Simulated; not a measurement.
## The 1T-HfS2 monolayer under a gate

How does the 1T-HfS2 monolayer take up charge from its gate?

Method: plane-wave DFT, PBE-D3(BJ), built-in PAW, in the first sound run; inputs show where later runs differ.

**1. Set-up**

The cell holds 3 atoms: 2 S and 1 Hf. Cell: a = 3.640 Å, b = 3.640 Å, c = 37.412 Å, α = 90.0°, β = 90.0°, γ = 120.0°. Vacuum lies along c.

**2. Relaxation**

The starting cell is a guess, so the in-plane lattice and the atoms are relaxed first, with the slab cut off from its images along the normal.

input.yaml reads:

```yaml
crystal:
  lattice:
    - [3.64, 0.0, 0.0]
    - [-1.82, 3.1523324698, 0.0]
    - [0.0, 0.0, 37.4121591923]
  atoms:
    - { symbol: S, position: [0.6666666667, 0.3333333333, 0.4570706521] }
    - { symbol: Hf, position: [0.0, 0.0, 0.5] }
    - { symbol: S, position: [0.3333333333, 0.6666666667, 0.5429293479] }
  periodic: [true, true, false]
kpoints:
  mp_grid: { grid: [12, 12, 1] }
hamiltonian:
  xc: pbe
  dispersion: d3bj
scf:
  occupations: { method: fermi_dirac, width: 0.05 }
  convergence: { dr2_threshold: 1.0e-09 }
relax:
  f_tol: 0.004
  max_steps: 90
  cell: {}
output:
  write_potential: true
  write_density: true
  volumetric_format: npy
```

Started as:

```
$ dft run input.yaml --threads 4 --pin off --max-ram 6144MiB --backend cpu --events-out ev --progress --plain --runs-dir out
```

Numbers of over 12 decimals in the logs are rounded to 6 here.

The program printed:

```text
Warning: relax.cell: scf.convergence.dr2_threshold = 1e-9 eV is looser than the 1.71859545474e-10 eV advised for a relaxation that steers and ends on the stress (1e-10 eV for each atom of the cell: 3, times the square of relax.cell.stress_2d_tol = 0.05 N/m over 13.2 Å (the atoms' height at the walk's start and 5 Å past either face), 3.784e-2 GPa, over a crystal's default 0.05). What an SCF threshold leaves in a stress goes as its square root, and in the free energy as the threshold itself, and one threshold admits the most on a small cell: [figures from the program's tests cut] Set scf.convergence.dr2_threshold to 1.71859545474e-10 eV or tighter. [rest of the remark cut]
Engine: dft, aarch64-unknown-linux-gnu
Pseudopotentials: kind: paw
Pseudopotential: S, paw, valence charge 6, recommended cutoff 420 eV (normal), S.paw
Pseudopotential: Hf, paw, valence charge 26, recommended cutoff 420 eV (normal), Hf.paw
Functional definition: PBE
  parameter kappa = 0.804
  parameter beta = 0.066725
  exchange = pbe_x(kappa = kappa, mu = beta*pi^2/3)
  correlation = pbe_c(beta = beta)
Crystal: 3 atoms, lattice volume = 429.285 Å³
Basis set: ecut = 420 eV, 8285 PW (Γ), exchange–correlation on 50×50×512 points (8 copies of the dense FFT grid, shifted against one another)
Bands: 23, of which v1, the nominal top of the filled ones, is band 19 counted from 1 (18 counted from 0)
Symmetry: 12 space group operations
Space group: P-3m1 (ITA 164), of the structure as read, at distance tolerance 7.5e-5 Å
k-points: 19 of 144
Non-local potential: S, projectors of the file, l = 0: 2, l = 1: 2, l = 2: 2
Non-local potential: Hf, projectors of the file, l = 0: 3, l = 1: 2, l = 2: 2, l = 3: 3
PAW form: soft (Blöchl's): semilocal exchange-correlation on the pseudo side does not see the compensation charge
PAW one-centre angular grid: S, 110 points (default); XC on 64 Gauss nodes
PAW one-centre angular grid: Hf, 590 points (default); XC on 64 Gauss nodes
Initial density: superposition of atomic densities (neutral atoms: chi_scale 0, normalization atom), corrected by the library's trained network
Initial wavefunctions: pseudopotential atomic-orbital guess
Functional: x = pbe(κ = 0.804, μ = 0.219515), c = pbe(β = 0.066725)
SCF iter   1: F=—  HF=-17530.590210 eV  |F-HF|=—  |Δ(HF+E_count)|=         —  Δρ=6.09e-4  dr2=3.20e-3  ethr=1.77e-3  ⟨swp⟩=12.8  Hψ=3061  notcnv=0
preconditioner: auto → Resta (q_TF=auto, 1.821 Å⁻¹)  ε∞=1.7  [insulator: Δε(μ)=0.826 eV  Ē_g=11.504 eV  σ=0.050 eV  W_gap=1.00  n_scr=20 (ndim 8)  ℏωp=9.8 eV  f_vac=0.816  D(μ)=0.00/eV (n_scr^D=0)  ε∞_Penn≈1.7  vacuum switching on, ρ_ref=9.6e-3 e/Å³]
SCF iter   2: F=—  HF=-17530.592025 eV  |F-HF|=—  |Δ(HF+E_count)|=   1.81e-3  Δρ=4.07e-4  dr2=9.61e-4  ethr=8.43e-6  ⟨swp⟩=3.6  Hψ=1393  notcnv=0
SCF iter   3: F=—  HF=-17530.592331 eV  |F-HF|=—  |Δ(HF+E_count)|=   3.06e-4  Δρ=2.01e-4  dr2=3.98e-4  ethr=2.53e-6  ⟨swp⟩=3.5  Hψ=838  notcnv=0
SCF iter   4: F=—  HF=-17530.592561 eV  |F-HF|=—  |Δ(HF+E_count)|=   2.29e-4  Δρ=6.67e-5  dr2=1.58e-5  ethr=1.05e-6  ⟨swp⟩=2.9  Hψ=709  notcnv=0
SCF iter   5: F=—  HF=-17530.592757 eV  |F-HF|=—  |Δ(HF+E_count)|=   1.97e-4  Δρ=1.44e-5  dr2=8.39e-7  ethr=4.16e-8  ⟨swp⟩=3.5  Hψ=1025  notcnv=0
SCF iter   6: F=—  HF=-17530.592846 eV  |F-HF|=—  |Δ(HF+E_count)|=   8.85e-5  Δρ=3.81e-6  dr2=5.33e-8  ethr=2.21e-9  ⟨swp⟩=3.2  Hψ=924  notcnv=0
SCF iter   7: F=—  HF=-17530.592846 eV  |F-HF|=—  |Δ(HF+E_count)|=   1.24e-7  Δρ=8.89e-7  dr2=2.87e-9  ethr=1.40e-10  ⟨swp⟩=3.0  Hψ=1045  notcnv=0
SCF iter   8: F=—  HF=-17530.592846 eV  |F-HF|=—  |Δ(HF+E_count)|=   1.76e-8  Δρ=5.56e-7  dr2=1.07e-9  ethr=2.63e-12  ⟨swp⟩=12.1  Hψ=3868  notcnv=0
SCF iter   9: F=-17530.592846 eV  HF=-17530.592846 eV  |F-HF|=2.07e-10  |Δ(HF+E_count)|=   6.26e-9  Δρ=9.75e-8  dr2=3.34e-11  ethr=2.63e-12  ⟨swp⟩=9.7  Hψ=2913  notcnv=0
SCF 1 converged in 9 iterations: F = -17530.592846 eV  dr2 = 3.34e-11
  greatest PAW one-centre occupation: 0.999 electrons in one spin orbital (limit 2), on the Hf atom at site 1 (counted from 0), in its partial waves of l = 0
relax step   1: F+E_penalty+E_count = -17530.59284614 eV  Δ(F+E_penalty+E_count) = +0.000e0 eV  max|allowed force component| = 1.748e0 eV/Å  Δτ_max = 0.0000 Å  P = -3.972 N/m  Ω = 429.285 Å³  fix = [c, alpha, beta]  reactions: c +0.000 N/m  (9 SCF iters, accepted)
Crystal: 3 atoms, lattice volume = 426.269 Å³
Basis set: ecut = 420 eV, 8201 PW (Γ), exchange–correlation on 50×50×512 points (8 copies of the dense FFT grid, shifted against one another)
Initial density: handed on by an earlier stage of this run
Initial wavefunctions: those handed on with the density
iter 1 solved again at ethr=7.19e-4 eV; its pass at ethr=3.10e-3 eV (dr2=2.73e-1 eV) is discarded
SCF iter   1: F=—  HF=-17530.940028 eV  |F-HF|=—  |Δ(HF+E_count)|=         —  Δρ=4.58e-3  dr2=3.33e-1  ethr=7.19e-4  ⟨swp⟩=2.0  Hψ=3779  notcnv=0
eigensolver tolerance schedule calibrated: the retry pair's looser diagonalisation under-reported the residual by θ = 0.18 (0.29/decade); ethr = c·dr2/N_el runs at the constant in force after the calibration composes with the one it found (an armed cap, an earlier calibration), c = 1.2e-2
preconditioner: auto → Resta (q_TF=auto, 1.824 Å⁻¹)  ε∞=1.7  [insulator: Δε(μ)=1.233 eV  Ē_g=11.744 eV  σ=0.050 eV  W_gap=1.00  n_scr=20 (ndim 8)  ℏωp=9.9 eV  f_vac=0.827  D(μ)=0.00/eV (n_scr^D=0)  ε∞_Penn≈1.7  vacuum switching on, ρ_ref=1.0e-2 e/Å³]
SCF iter   2: F=—  HF=-17530.883734 eV  |F-HF|=—  |Δ(HF+E_count)|=   5.63e-2  Δρ=2.63e-3  dr2=8.11e-2  ethr=1.08e-4  ⟨swp⟩=5.3  Hψ=1437  notcnv=0
SCF iter   3: F=—  HF=-17530.865195 eV  |F-HF|=—  |Δ(HF+E_count)|=   1.85e-2  Δρ=9.43e-4  dr2=3.85e-3  ethr=2.62e-5  ⟨swp⟩=3.6  Hψ=1171  notcnv=0
SCF iter   4: F=—  HF=-17530.864427 eV  |F-HF|=—  |Δ(HF+E_count)|=   7.68e-4  Δρ=2.93e-4  dr2=2.99e-4  ethr=1.25e-6  ⟨swp⟩=3.8  Hψ=1150  notcnv=0
SCF iter   5: F=—  HF=-17530.864364 eV  |F-HF|=—  |Δ(HF+E_count)|=   6.26e-5  Δρ=9.56e-5  dr2=2.87e-5  ethr=9.66e-8  ⟨swp⟩=3.4  Hψ=1052  notcnv=0
SCF iter   6: F=—  HF=-17530.864443 eV  |F-HF|=—  |Δ(HF+E_count)|=   7.86e-5  Δρ=2.31e-5  dr2=1.80e-6  ethr=9.28e-9  ⟨swp⟩=3.2  Hψ=1073  notcnv=0
SCF iter   7: F=—  HF=-17530.864443 eV  |F-HF|=—  |Δ(HF+E_count)|=   7.77e-7  Δρ=3.05e-6  dr2=2.87e-8  ethr=5.82e-10  ⟨swp⟩=3.2  Hψ=963  notcnv=0
SCF iter   8: F=—  HF=-17530.864443 eV  |F-HF|=—  |Δ(HF+E_count)|=   4.06e-8  Δρ=7.78e-7  dr2=2.44e-9  ethr=9.28e-12  ⟨swp⟩=3.7  Hψ=1247  notcnv=0
SCF iter   9: F=-17530.864443 eV  HF=-17530.864443 eV  |F-HF|=1.31e-10  |Δ(HF+E_count)|=   1.05e-9  Δρ=8.76e-8  dr2=2.26e-11  ethr=1.00e-12  ⟨swp⟩=11.6  Hψ=3621  notcnv=0
SCF 2 converged in 9 iterations: F = -17530.864443 eV  dr2 = 2.26e-11
relax step   2: F+E_penalty+E_count = -17530.86444347 eV  Δ(F+E_penalty+E_count) = -2.716e-1 eV  max|allowed force component| = 4.929e-1 eV/Å  Δτ_max = 0.1950 Å  P = +0.926 N/m  Ω = 426.269 Å³  energy of the carried Pulay correction = +5.897e-5 eV  fix = [c, alpha, beta]  reactions: c +0.000 N/m  (9 SCF iters, accepted)
Crystal: 3 atoms, lattice volume = 426.021 Å³
Basis set: ecut = 420 eV, 8189 PW (Γ), exchange–correlation on 50×50×512 points (8 copies of the dense FFT grid, shifted against one another)
iter 1 solved again at ethr=4.51e-5 eV; its pass at ethr=3.10e-3 eV (dr2=1.71e-2 eV) is discarded
SCF iter   1: F=—  HF=-17530.887859 eV  |F-HF|=—  |Δ(HF+E_count)|=         —  Δρ=1.05e-3  dr2=1.74e-2  ethr=4.51e-5  ⟨swp⟩=2.6  Hψ=3078  notcnv=0
preconditioner: auto → Resta (q_TF=auto, 1.824 Å⁻¹)  ε∞=1.7  [insulator: Δε(μ)=1.263 eV  Ē_g=11.694 eV  σ=0.050 eV  W_gap=1.00  n_scr=20 (ndim 8)  ℏωp=9.9 eV  f_vac=0.822  D(μ)=0.00/eV (n_scr^D=0)  ε∞_Penn≈1.7  vacuum switching on, ρ_ref=9.9e-3 e/Å³]
SCF iter   2: F=—  HF=-17530.885139 eV  |F-HF|=—  |Δ(HF+E_count)|=   2.72e-3  Δρ=6.39e-4  dr2=5.27e-3  ethr=4.51e-5  ⟨swp⟩=3.0  Hψ=788  notcnv=0
SCF iter   3: F=—  HF=-17530.883985 eV  |F-HF|=—  |Δ(HF+E_count)|=   1.15e-3  Δρ=2.27e-4  dr2=2.41e-4  ethr=1.39e-5  ⟨swp⟩=3.1  Hψ=838  notcnv=0
SCF iter   4: F=—  HF=-17530.883937 eV  |F-HF|=—  |Δ(HF+E_count)|=   4.78e-5  Δρ=7.23e-5  dr2=2.06e-5  ethr=6.33e-7  ⟨swp⟩=3.3  Hψ=996  notcnv=0
SCF iter   5: F=—  HF=-17530.884034 eV  |F-HF|=—  |Δ(HF+E_count)|=   9.65e-5  Δρ=2.67e-5  dr2=2.06e-6  ethr=5.42e-8  ⟨swp⟩=2.9  Hψ=997  notcnv=0
SCF iter   6: F=—  HF=-17530.884130 eV  |F-HF|=—  |Δ(HF+E_count)|=   9.58e-5  Δρ=4.85e-6  dr2=8.27e-8  ethr=5.42e-9  ⟨swp⟩=3.4  Hψ=1073  notcnv=0
SCF iter   7: F=—  HF=-17530.884130 eV  |F-HF|=—  |Δ(HF+E_count)|=   2.41e-8  Δρ=1.05e-6  dr2=4.48e-9  ethr=2.18e-10  ⟨swp⟩=2.9  Hψ=936  notcnv=0
SCF iter   8: F=-17530.884130 eV  HF=-17530.884130 eV  |F-HF|=5.68e-10  |Δ(HF+E_count)|=   3.90e-9  Δρ=3.33e-7  dr2=5.34e-10  ethr=2.63e-12  ⟨swp⟩=12.7  Hψ=3931  notcnv=0
SCF 3 converged in 8 iterations: F = -17530.884130 eV  dr2 = 5.34e-10
relax step   3: F+E_penalty+E_count = -17530.88412969 eV  Δ(F+E_penalty+E_count) = -1.969e-2 eV  max|allowed force component| = 4.315e-2 eV/Å  Δτ_max = 0.0444 Å  P = -0.324 N/m  Ω = 426.021 Å³  energy of the carried Pulay correction = +6.384e-5 eV  fix = [c, alpha, beta]  reactions: c -0.000 N/m  (8 SCF iters, accepted)
[...]
relax step   4: F+E_penalty+E_count = -17530.88464467 eV  Δ(F+E_penalty+E_count) = -5.150e-4 eV  max|allowed force component| = 2.375e-3 eV/Å  Δτ_max = 0.0008 Å  P = -0.080 N/m  Ω = 424.687 Å³  energy of the carried Pulay correction = +9.006e-5 eV  fix = [c, alpha, beta]  reactions: c -0.000 N/m  (7 SCF iters, accepted)
[...]
relax step   5: F+E_penalty+E_count = -17530.88469779 eV  Δ(F+E_penalty+E_count) = -5.312e-5 eV  max|allowed force component| = 9.828e-4 eV/Å  Δτ_max = 0.0009 Å  P = -0.000 N/m  Ω = 424.058 Å³  energy of the carried Pulay correction = +1.024e-4 eV  fix = [c, alpha, beta]  reactions: c -0.000 N/m  (6 SCF iters, accepted)
Initial wavefunctions: pseudopotential atomic-orbital guess (no wavefunctions were taken with the density)
iter 1 solved again at ethr=5.11e-8 eV; its pass at ethr=3.10e-3 eV (dr2=1.94e-5 eV) is discarded
SCF iter   1: F=—  HF=-17530.884399 eV  |F-HF|=—  |Δ(HF+E_count)|=         —  Δρ=4.38e-6  dr2=1.39e-8  ethr=5.11e-8  ⟨swp⟩=6.7  Hψ=5639  notcnv=0
SCF iter   2: F=—  HF=-17530.884587 eV  |F-HF|=—  |Δ(HF+E_count)|=   1.88e-4  Δρ=2.85e-6  dr2=1.43e-8  ethr=3.66e-11  ⟨swp⟩=5.1  Hψ=1588  notcnv=0
SCF iter   3: F=—  HF=-17530.884587 eV  |F-HF|=—  |Δ(HF+E_count)|=   1.70e-9  Δρ=1.43e-6  dr2=2.18e-9  ethr=3.66e-11  ⟨swp⟩=2.3  Hψ=801  notcnv=0
SCF iter   4: F=—  HF=-17530.884587 eV  |F-HF|=—  |Δ(HF+E_count)|=   3.41e-9  Δρ=5.46e-7  dr2=1.70e-9  ethr=2.63e-12  ⟨swp⟩=18.2  Hψ=4262  notcnv=0
SCF iter   5: F=-17530.884587 eV  HF=-17530.884587 eV  |F-HF|=7.28e-11  |Δ(HF+E_count)|=  1.46e-11  Δρ=1.70e-7  dr2=2.56e-11  ethr=2.63e-12  ⟨swp⟩=7.7  Hψ=3026  notcnv=0
SCF 6 converged in 5 iterations: F = -17530.884587 eV  dr2 = 2.56e-11
relax step   6: F+E_penalty+E_count = -17530.88458685 eV  Δ(F+E_penalty+E_count) = +1.109e-4 eV  max|allowed force component| = 1.039e-3 eV/Å  Δτ_max = 0.0000 Å  P = +0.001 N/m  Ω = 424.058 Å³  fix = [c, alpha, beta]  reactions: c +0.000 N/m  stress off target by 1.24e-3 N/m on what of the cell is left free  SCF on the basis re-selected at this cell (its energy is not comparable with the rows above)  (5 SCF iters)
basis re-selected at this cell: Δ(F+E_penalty+E_count) = +1.109e-4 eV, ΔP = +0.001 N/m vs the last step (what re-selecting the basis moved, of the pressure what is left beyond the Pulay correction that the steps carried, after the strain that the cell walked since its last selection, with what the two solves' SCF thresholds leave and, on support functions, any second-order correction that the steps lacked; it is no m [...]
WARN: The output density's exchange-correlation potential varies sharply where the density is thin. Do not read a vacuum level from v_tot or v_xc, or from such a field of the output density. On a cell that repeats whose density bears no net charge and no dipole along the vacuum's axis use v_es (v_loc + v_h of the components); under efield.dipole_correction with no amplitude use v_es + v_field, which holds any externa [...]
SCF converged after 5 iterations
Free energy (F): -17530.884587 eV
Harris-Foulkes:  -17530.884587 eV  (|F-HF|=7.28e-11)
Internal energy: -17530.884586 eV  (E = F + TS)
E sigma→0 (E₀):  -17530.884587 eV
Entropy (-TS):   -0.000000 eV (-0.000 meV/atom)
Fermi energy:    -5.755710 eV
--- Per-component energies (eV) ---
  E_band       = -789.522914
  E_kinetic    = 634.100708
  E_local      = -101475.982357  (includes V_loc(G=0)·N_el)
  E_nonlocal   = -1186.862201
  E_hartree    = 50132.313322
  E_xc         = -493.947961
  E_vxc        = -440.554853  (∫ρ·V_xc dr)
  E_paw        = -8127.416212  (= ΣΔE_a)
  E_vpaw       = 1415.148945  (= ΣTr[D̂ρ^β])
  E_aug_tail   = 0.000002  (compensation charges beyond the density's cutoff)
  E_ewald      = 42987.595405
  E_disp       = -0.685292  (pairwise vdW)
  E_smearing   = -0.000000  (= −TS)
  E_closure    = 0.000000  (closes the sum)
  Σ components = -17530.884587   (vs F -17530.884587, Δ=0.00e0)
--- Forces (eV/Å), atoms counted from 1 ---
  atom   1  S      0.00000000     0.00000000    -0.00103939
  atom   2  Hf    -0.00000000     0.00000000     0.00000000
  atom   3  S      0.00000000    -0.00000000     0.00103939
  max |Σ_I F_I| component: 2.17e-19 eV/Å
--- 2D stress c σ (N/m, compression-positive) ---
        0.001241       0.000000       0.000000
        0.000000       0.001241      -0.000000
        0.000000      -0.000000       0.000000
  P = ½ c Tr σ = 0.0012 N/m
--- Band table (eV; the first three rows and the last of 19) ---
  k-point 0: bands = [... 15 lower, -8.9555, -7.2646, -6.3363, -6.3363, -4.2792, -4.2792, -3.5751, -1.0284]
  k-point 1: bands = [... 15 lower, -8.9131, -7.0920, -6.8523, -6.5393, -4.2556, -4.0247, -3.4172, -1.1009]
  k-point 2: bands = [... 15 lower, -8.8102, -7.8613, -6.9239, -6.8613, -4.4230, -3.5027, -3.0509, -1.4551]
  k-point 18: bands = [... 15 lower, -9.8013, -8.2388, -8.2388, -8.1573, -3.5145, -2.7231, -2.7231, -0.3979]
  the weakly bound empty levels are not read free of the cell's end (no_gap_told)
--- Relaxed structure (5 steps of the walk, 5 accepted, 1 SCFs on fresh bases) ---
  F+E_penalty+E_count = -17530.88458685 eV   max|allowed force component| = 1.039e-3 eV/Å   (the final SCF, on the basis selected at the relaxed cell)
  cell:  # Å, volume = 424.0585 Å³
    - [3.617772, 0.0, 0]
    - [-1.808886, 3.133082, 0]
    - [0, 0, 37.4121591923]
  atoms:
    - { symbol: S, position: [0.666667, 0.333333, 0.461094] }
    - { symbol: Hf, position: [0, 0, 0.5] }
    - { symbol: S, position: [0.333333, 0.666667, 0.538906] }
```

Run time: 25 s. Hardware: 4 threads of Arm Neoverse V1, shared host; peak memory 0.86 GiB; 88 s of CPU time.

Step by step:

```
step  energy less that of the first step (eV)  largest force component (eV/Å)  volume (Å³)
   1                                   0.0000                          1.7485       429.29
   2                                  -0.2716                          0.4929       426.27
   3                                  -0.2913                          0.0432       426.02
   4                                  -0.2918                          0.0024       424.69
   5                                  -0.2919                          0.0010       424.06
  6*                                  -0.2917                          0.0010       424.06
```

Relaxation steps marked * repeat the geometry before them on a plane-wave basis chosen anew for their cell, so energy and pressure can jump there.

Forces are held to the 12 operations that the run works with; a distortion that breaks them can't arise in this run.

```
cell as run  before  after  change
      a (Å)   3.640  3.618  -0.6 %
      b (Å)   3.640  3.618  -0.6 %
```

The atoms that moved most (Å, along periodic axes as changes of fractional coordinates times the final cell, across vacuum about the mean position):

```
atom     dx     dy      dz  length
  S3  0.000  0.000  -0.151   0.151
  S1  0.000  0.000   0.151   0.151
```

The relaxed structure:

```xyz
3
Lattice="3.6178 0.0000 0.0000 -1.8089 3.1331 0.0000 0.0000 0.0000 37.4122" Properties=species:S:1:pos:R:3
S     1.8089    1.0444   17.2505
Hf    0.0000    0.0000   18.7061
S     0.0000    2.0887   20.1616
```

The lattice constant a goes from 3.640 to 3.618 Å.

(Part 1 of 4 ends here.)

[Logs are printed without paths, hosts, clocks, repeated set-up lines and the standing remarks that a program may print on its own settings, such as how far it seeks lower states.]

[Hosts, paths, dates, database ids (printed as entryN), source tags and the programs' standing remarks are cut or masked in the printed files.]

[Maps of the electrostatic potential energy from the program leave out the sawtooth potential of an applied field or a dipole correction, so their vacuum need not be flat; planar profiles and work functions include it.]
